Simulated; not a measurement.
Records of electronic-structure calculations.

**Stack of VSi2P4 under Y2CF2 MXene, shifted by a third of the diagonal in a perpendicular field**

The cell holds 12 atoms: 4 P, 2 Si, 1 V, 2 F, 2 Y and 1 C. Cell: a = 3.460 Å, b = 3.460 Å, c = 34.551 Å, α = 90.0°, β = 90.0°, γ = 120.0°. Regions: layer 1: VSi2P4, 7 atoms (4 P, 2 Si and 1 V); layer 2: Y2CF2 MXene, 5 atoms (2 F, 2 Y and 1 C). Vacuum lies along c.

- method: plane-wave DFT, LDA, built-in PAW (and 2 further levels or steps)
- program: unnamed code
- settings of one run: cutoff 420 eV, 18×18×1 k-mesh, smearing width 0.02585 eV, 2 layers, stack of VSi2P4 under Y2CF2 MXene, shifted by a third of the diagonal, PAW set soft 2
- cost: 11 runs, 24 min in all on 4 threads of Arm Neoverse V1, shared host (the runs of this entry)
- notes: The program’s warnings: xc potential rough in thin density. There is no gap over 0.03 eV, with or without the field. The first relaxation ran with spin and lost its moment, and the later runs have none; other magnetic states were not tried. Spin-orbit coupling is left out. The outer anions sit over the metal atoms, one of several polytypes of such layers and not the lowest for every compound. The MXene’s terminations sit over the metal atoms of its far layer; the site over carbon or nitrogen, which some compounds prefer, was not run.
- gap without field: none
- work function, upper face: 4.34 eV
- step between the vacuum levels: -1.36 eV
- equivalent conductor thickness, atoms held: 17.6 Å
- equivalent conductor thickness, atoms relaxed: 18.2 Å

The induced dipole equals that of a perfect conductor 17.62 Å thick, while the outer atoms lie 16.55 Å apart. The two faces differ: the vacuum level above lies 1.36 eV lower than the one below.

[Hosts, paths, dates, database ids (printed as entryN), source tags and the programs' standing remarks are cut or masked in the printed files.]

[Maps of the electrostatic potential energy from the program leave out the sawtooth potential of an applied field or a dipole correction, so their vacuum need not be flat; planar profiles and work functions include it.]
